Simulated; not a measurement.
# La8Te3Se5 (Te on 38 % of the Se sites, one arrangement): spectral function in the small cell's zone, part 4 of 4

Aim: the bands of La8Te3Se5 (Te on 38 % of the Se sites, one arrangement) unfolded onto the small cell's zone, to see what the second element does to them.

DFT, PBEsol+U, plane-wave PAW, default files, scalar-relativistic (the session's first sound run).

So far. Step 3 (Unfolding onto the small cell): The largest force component on a free atom is 0.007 eV/Å, so the atoms are at rest for these settings too. At the Fermi level the DOS is 7.62 states/eV a cell, and on the broadened curves La 5d holds 83 % of the total there.

The structure was built from a prototype and need not be the compound's stable phase.

## 4. With spin–orbit coupling

This step: DFT, PBEsol+U, plane-wave PAW, default files, with spin-orbit coupling.

Spin–orbit coupling splits and shifts levels of heavy atoms, so the bands are solved again with spinors.

input.yaml reads:

```yaml
crystal:
  lattice:
    - [0.0, -6.201, -6.201]
    - [6.201, 6.201, 0.0]
    - [6.201, 0.0, 6.201]
  atoms:
    - { symbol: La, position: [0.4793141806, -0.0009610229, -0.0187637735] }
    - { symbol: La, position: [0.4701592205, 0.4900530735, -0.0099469265] }
    - { symbol: La, position: [0.4793141806, -0.0009610229, 0.4990389771] }
    - { symbol: La, position: [0.4793141806, 0.4812362265, 0.4990389771] }
    - { symbol: La, position: [0.0206858194, 0.0187637735, 0.0009610229] }
    - { symbol: La, position: [0.0206858194, 0.5009610229, 0.0009610229] }
    - { symbol: La, position: [0.0298407795, 0.0099469265, 0.5099469265] }
    - { symbol: La, position: [0.0206858194, 0.5009610229, 0.5187637735] }
    - { symbol: Se, position: [0.25, 0.25, 0.25] }
    - { symbol: Se, position: [0.25, 0.75, 0.25] }
    - { symbol: Se, position: [0.25, 0.25, 0.75] }
    - { symbol: Se, position: [0.25, 0.75, 0.75] }
    - { symbol: Te, position: [0.75, 0.25, 0.25] }
    - { symbol: Te, position: [0.75, 0.75, 0.25] }
    - { symbol: Se, position: [0.75, 0.25, 0.75] }
    - { symbol: Te, position: [0.75, 0.75, 0.75] }
kpoints:
  mp_grid: { grid: [4, 4, 4] }
scf:
  occupations: { method: fermi_dirac, width: 0.02 }
  n_extra_bands: 48
hamiltonian:
  xc: pbesol
  pseudopotentials: { kind: paw_fr }
  hubbard:
    projectors: ortho-atomic
    sites: [{ species: La, l: f, u_eff: 6 }]
output:
  forces: true
  stress: true
  eigenstates:
    kpoints:
      - [0.0, 0.0, 0.0]
      - [-0.1, 0.1, 0.0]
      - [-0.2, 0.2, 0.0]
      - [-0.3, 0.3, 0.0]
      - [-0.4, 0.4, 0.0]
      - [-0.5, 0.5, 0.0]
      # [... 31 more points ...]
      - [0.0, 0.25, 0.25]
      - [0.0, 0.125, 0.125]
    e_range: [-9.0, 7.0]
    unfold: { supercell_matrix: [[-2, 0, 0], [0, 0, 2], [0, 2, 0]] }
magnetization:
  noncollinear: true
  spin_orbit: true
```

Run with:

```
> dft run input.yaml --threads 4 --pin off --max-ram 14336MiB --backend cpu --events-out ev --progress --plain --runs-dir out
```

Numbers of over 12 decimals in the logs are rounded to 6 here.

The log of the run:

```text
[...]
non-collinear run that drives no moment, with spin-orbit: no starting moment large enough to seed its density (crystal.atoms[].spin), no starting occupations that ask for one, no magnetisation constraint and no magnetic field, so the semilocal B_xc is pinned to zero
Crystal: 16 atoms, lattice volume = 476.887 Å³
Basis set: ecut = 420 eV, 9377 PW (Γ), exchange–correlation on 120×120×120 points (8 copies of the dense FFT grid, shifted against one another)
Bands: 264, of which v1, the nominal top of the filled ones, is band 216 counted from 1 (215 counted from 0)
Symmetry: 12 space group operations + 12 with time reversal
[...]
k-points: 13 of 64
Projection manifold: j_resolved (fully-relativistic pseudo-atomic orbitals)
[...]
SCF iter   1: F=—  HF=-97200.225879 eV  |F-HF|=—  |Δ(HF+E_count)|=         —  Δρ=4.91e-2  dr2=2.37e1  dr2_m=0.00e0 (ungated)  ethr=3.10e-3  |M|=0.00e0 ∫|m|=0.00e0 μB  |m|>n=0.0e0 m-floor=0.0e0 τ_xc=0.0e0  β_m=0.30  ⟨swp⟩=6.5  Hψ=19183  notcnv=0  defer=247
[...]
spin=Noncollinear: Kerker preconditioning applied to the charge; magnetization (m_x, m_y, m_z) channels mix plain (no charge-response kernel on spin).
SCF iter   2: F=—  HF=-97196.222776 eV  |F-HF|=—  |Δ(HF+E_count)|=    4.00e0  Δρ=3.37e-2  dr2=1.11e1  dr2_m=0.00e0 (ungated)  ethr=3.10e-3  |M|=0.00e0 ∫|m|=0.00e0 μB  |m|>n=0.0e0 m-floor=0.0e0 τ_xc=0.0e0  β_m=0.58  ⟨swp⟩=3.0  Hψ=5183  notcnv=0  defer=444
[...]
SCF iter  12: F=-97192.256430 eV  HF=-97192.256430 eV  |F-HF|=1.72e-8  |Δ(HF+E_count)|=   1.63e-8  Δρ=1.13e-6  dr2=2.03e-8  dr2_m=0.00e0 (ungated)  ethr=4.63e-11  |M|=0.00e0 ∫|m|=0.00e0 μB  |m|>n=0.0e0 m-floor=0.0e0 τ_xc=0.0e0  ⟨swp⟩=20.9  Hψ=23845  notcnv=0
SCF 1 converged in 12 iterations: F = -97192.256430 eV  dr2 = 2.03e-8
[...]
SCF converged after 12 iterations
Magnetization: |M| = 0.0000 μB,  M = (+0.0000, +0.0000, +0.0000) μB
Absolute magnetization: 0.0000 μB (∫|m|)
  site 0: m = (+0.0000, +0.0000, +0.0000) μB, |m| = 0.0000 μB  (R = 1.23 Å)
  site 1: m = (+0.0000, +0.0000, +0.0000) μB, |m| = 0.0000 μB  (R = 1.23 Å)
  site 2: m = (+0.0000, +0.0000, +0.0000) μB, |m| = 0.0000 μB  (R = 1.23 Å)
  site 3: m = (+0.0000, +0.0000, +0.0000) μB, |m| = 0.0000 μB  (R = 1.23 Å)
  site 4: m = (+0.0000, +0.0000, +0.0000) μB, |m| = 0.0000 μB  (R = 1.23 Å)
  site 5: m = (+0.0000, +0.0000, +0.0000) μB, |m| = 0.0000 μB  (R = 1.23 Å)
  site 6: m = (+0.0000, +0.0000, +0.0000) μB, |m| = 0.0000 μB  (R = 1.23 Å)
  site 7: m = (+0.0000, +0.0000, +0.0000) μB, |m| = 0.0000 μB  (R = 1.23 Å)
  site 8: m = (+0.0000, +0.0000, +0.0000) μB, |m| = 0.0000 μB  (R = 1.23 Å)
  site 9: m = (+0.0000, +0.0000, +0.0000) μB, |m| = 0.0000 μB  (R = 1.28 Å)
  site 10: m = (+0.0000, +0.0000, +0.0000) μB, |m| = 0.0000 μB  (R = 1.23 Å)
  site 11: m = (+0.0000, +0.0000, +0.0000) μB, |m| = 0.0000 μB  (R = 1.23 Å)
  site 12: m = (+0.0000, +0.0000, +0.0000) μB, |m| = 0.0000 μB  (R = 1.33 Å)
  site 13: m = (+0.0000, +0.0000, +0.0000) μB, |m| = 0.0000 μB  (R = 1.33 Å)
  site 14: m = (+0.0000, +0.0000, +0.0000) μB, |m| = 0.0000 μB  (R = 1.29 Å)
  site 15: m = (+0.0000, +0.0000, +0.0000) μB, |m| = 0.0000 μB  (R = 1.33 Å)
Free energy (F): -97192.256430 eV
[...]
Internal energy: -97192.249701 eV  (E = F + TS)
E sigma→0 (E₀):  -97192.253066 eV
Entropy (-TS):   -0.006729 eV (-0.421 meV/atom)
Fermi energy:    11.960649 eV
[...]
--- Hubbard shell moments (per corrected site; Tr N, ν in electrons; μ in μ_B) ---
  shell 0: Tr N=0.0891  μ_S=(+0.0000, -0.0000, -0.0000)  μ_L=(+0.0000, +0.0000, +0.0000)  μ=(+0.0000, +0.0000, -0.0000)  ν=0.0007 along (+0.041, -0.041, +0.998)
  shell 1: Tr N=0.0909  μ_S=(+0.0000, -0.0000, +0.0000)  μ_L=(+0.0000, +0.0000, -0.0000)  μ=(+0.0000, +0.0000, -0.0000)  ν=0.0008 (axis n/a)
  shell 2: Tr N=0.0891  μ_S=(+0.0000, -0.0000, -0.0000)  μ_L=(-0.0000, +0.0000, +0.0000)  μ=(-0.0000, +0.0000, -0.0000)  ν=0.0007 along (+0.998, +0.041, +0.041)
  shell 3: Tr N=0.0891  μ_S=(-0.0000, +0.0000, +0.0000)  μ_L=(-0.0000, +0.0000, +0.0000)  μ=(-0.0000, +0.0000, +0.0000)  ν=0.0007 along (+0.041, +0.998, -0.041)
  shell 4: Tr N=0.0891  μ_S=(+0.0000, -0.0000, +0.0000)  μ_L=(+0.0000, -0.0000, +0.0000)  μ=(+0.0000, -0.0000, +0.0000)  ν=0.0007 along (+0.041, +0.998, -0.041)
  shell 5: Tr N=0.0891  μ_S=(+0.0000, -0.0000, -0.0000)  μ_L=(-0.0000, -0.0000, -0.0000)  μ=(-0.0000, -0.0000, -0.0000)  ν=0.0007 along (+0.998, +0.041, +0.041)
  shell 6: Tr N=0.0909  μ_S=(-0.0000, -0.0000, +0.0000)  μ_L=(-0.0000, +0.0000, -0.0000)  μ=(-0.0000, +0.0000, -0.0000)  ν=0.0008 (axis n/a)
  shell 7: Tr N=0.0891  μ_S=(-0.0000, -0.0000, +0.0000)  μ_L=(+0.0000, +0.0000, +0.0000)  μ=(-0.0000, +0.0000, +0.0000)  ν=0.0007 along (+0.041, -0.041, +0.998)
--- Forces (eV/Å), atoms counted from 1 ---
  atom   1  La     0.00233574    -0.00233574     0.00539117
  atom   2  La     0.00536370    -0.00536370    -0.00536370
  atom   3  La    -0.00539117    -0.00233574    -0.00233574
  atom   4  La     0.00233574     0.00539117    -0.00233574
  atom   5  La    -0.00233574    -0.00539117     0.00233574
  atom   6  La     0.00539117     0.00233574     0.00233574
  atom   7  La    -0.00536370     0.00536370     0.00536370
  atom   8  La    -0.00233574     0.00233574    -0.00539117
  atom   9  Se     0.00000000    -0.00000000    -0.00000000
  atom  10  Se    -0.00000000     0.00000000    -0.00000000
  atom  11  Se     0.00000000     0.00000000    -0.00000000
  atom  12  Se     0.00000000     0.00000000     0.00000000
  atom  13  Te     0.00000000     0.00000000    -0.00000000
  atom  14  Te    -0.00000000     0.00000000    -0.00000000
  atom  15  Se    -0.00000000     0.00000000    -0.00000000
  atom  16  Te     0.00000000    -0.00000000     0.00000000
  max |Σ_I F_I| component: 4.34e-18 eV/Å
--- Stress (GPa, compression-positive) ---
        0.392432      -0.043674      -0.043674
       -0.043674       0.392432       0.043674
       -0.043674       0.043674       0.392432
  P = ⅓ Tr σ = 0.3924 GPa (3.924 kbar)
--- Band table (eV; the first three rows and the last of 13) ---
  k-point 0: bands = [... 212 lower, 10.0554, 10.0554, 11.7273, 11.7273, 11.7667, 11.7667, 11.9138, 11.9138, ... 44 higher]
  k-point 1: bands = [... 212 lower, 10.6197, 10.6197, 11.8580, 11.8580, 12.0180, 12.0180, 12.1412, 12.1412, ... 44 higher]
  k-point 2: bands = [... 212 lower, 11.5578, 11.5578, 11.6119, 11.6119, 11.7344, 11.7344, 11.9126, 11.9126, ... 44 higher]
  k-point 12: bands = [... 212 lower, 11.3130, 11.3130, 12.0334, 12.0334, 12.0373, 12.0373, 12.0525, 12.0525, ... 44 higher]
Occupation matrices written to <dir>
```

Run time: 36 min. Hardware: 4 threads of Arm Neoverse V2, shared host; peak memory 12 GiB.

Numbers from this step:

| Quantity | Value |
| --- | --- |
| free energy | -97192.2564 eV |
| energy at zero smearing | -97192.2531 eV |
| smearing term TS | 0.006729 eV |
| Fermi energy | 11.96 eV |
| pressure | 0.3924 GPa |

A(k,E), total over k along the path and E. Zero: Fermi level.

Ten even steps from '0' (0.01 eV⁻¹) to '9' (6.73 eV⁻¹), each cell a mean:
```
122543233115532321251486211233
124643221002545331522533312212
768521000012234577625301441100
675100000002123556365100024100
961000000011024799941000001100
442000000130000134210000000100
002300001200000000000000000020
100132112000000000000000000011
521012330000000025100000000003
454333331000000354510000000013
433444443100013444441000000134
022111235543333310232100124553
001112334665433200034422465543
112333111233233111123465433311
000110000003331000002211221000
000000000000100000000233200000
000000000000000000000010000000
000000000000000000000000000000
000000000000000000000000000000
000000000000000000000000000000
000000000000000000000000000000
000000000000000000000000000000
```
Columns: k along the path (Å⁻¹) from 0 to 4.55 (not evenly spaced); rows upwards: E (eV) from -8.7 to 2.18.

Peaks of A(k,E) at the labelled points: for each region the eleven nearest the zero at most, each over 6 % of that point's highest, and the highest may be left out; weight and spread sum the levels within three half widths or 0.3 eV, so near peaks share levels. Peaks of the spectral function:

```
point  weight on  E (eV)  A (1/eV)  weight near the peak  rms spread of levels (eV)
    Γ      total    -4.6     0.847                 0.505                      0.116
    Γ      total   -2.88      4.16                  2.13                      0.107
    Γ      total   -2.12     6.012                 3.227                      0.072
    Γ      total    -0.2     10.02                 5.594                       0.08
    Γ      total     0.7      9.28                 5.366                      0.111
    X      total   -3.86      4.29                 2.028                      0.111
    X      total   -3.16     4.335                 1.844                      0.046
    X      total   -2.68      3.54                 1.738                      0.087
    X      total   -1.92     4.314                  1.98                      0.046
    X      total    1.78     3.572                 2.256                      0.143
    U      total    -4.4     3.818                 2.432                      0.161
    U      total    -3.8     4.709                  4.34                      0.228
    U      total    -0.5     3.653                 1.718                      0.053
    U      total    0.92     0.732                 0.518                      0.158
    U      total     1.2     0.857                 0.543                      0.179
    K      total    -4.4     3.818                 2.432                      0.161
    K      total    -3.8     4.709                  4.34                      0.228
    K      total    -0.5     3.653                 1.718                      0.053
    K      total    0.92     0.732                 0.518                      0.158
    K      total     1.2     0.857                 0.543                      0.179
    L      total   -5.66     4.026                  1.92                      0.032
    L      total   -4.36     5.417                 3.624                      0.113
    W      total    -4.6     3.302                 2.001                      0.167
    W      total   -4.22     2.259                 4.163                      0.365
    W      total   -3.78     6.167                 4.091                      0.183
    W      total    0.38     4.272                 2.545                      0.105
    W      total    1.46     2.042                 1.358                      0.196
    W      total    2.22     1.157                 0.745                      0.157
```

Levels are drawn here with a half width of 0.15 eV, so heights of A(k,E) don't compare between steps with other widths.

## 5. Summary of results

```json
{"least gap of the main run, on its meshes and path": "under 0.05 eV or none", "weight of the stored levels near the edges (6 eV each way at most) held by levels of under half a state": "43 %, in 21.5 levels a point", "strongest listed peak within 13 eV of the zero, at 1486.7 eV": "4.2 eV binding, mostly Se 4p", "strongest listed peak within 13 eV of the zero, at 21.2 eV": "4.2 eV binding, mostly Se 4p"}
```

In words: In La8Te3Se5 (Te on 38 % of the Se sites, one arrangement), 31 % of the unfolded weight of the stored levels near the edges (6 eV each way at most) lies in levels of weight 0.8 or more, which follow one band of the small cell, and 43 % in levels under 0.5 (counting the strongest levels, 40 or so a point); close or degenerate levels can share a band's weight without a visible splitting, and the cell has no clear gap on its mesh. At 21.2 eV the valence spectrum has its highest listed peaks within 10.8 eV at 0.5 eV (La 5d) and 4.2 eV (Se 4p). At 1486.7 eV the valence spectrum has its highest listed peaks within 13 eV at 0.5 eV (La 5d), 4.2 eV (Se 4p) and 11.7 eV (Te 5s), and the deeper La 5p line at 17.5 eV is higher still (without the spin–orbit splitting that a measurement shows). The shell named is the one with most of the intensity, cross sections included, not always the one with most states there. Point labels of the unfolded spectra are those of the small cell's ideal zone; band tables of other cells use their own zones, and a strained cell shifts the points a little. In an ordered cell, fractional weights come from the new period, which folds the small cell's bands onto each other and mixes them.

[Logs are printed without paths, hosts, clocks, repeated set-up lines and the standing remarks that a program may print on its own settings, such as how far it seeks lower states.]

[Hosts, paths, dates, database ids (printed as entryN), source tags and the programs' standing remarks are cut or masked in the printed files.]

[Maps of the electrostatic potential energy from the program leave out the sawtooth potential of an applied field or a dipole correction, so their vacuum need not be flat; work functions include it.]
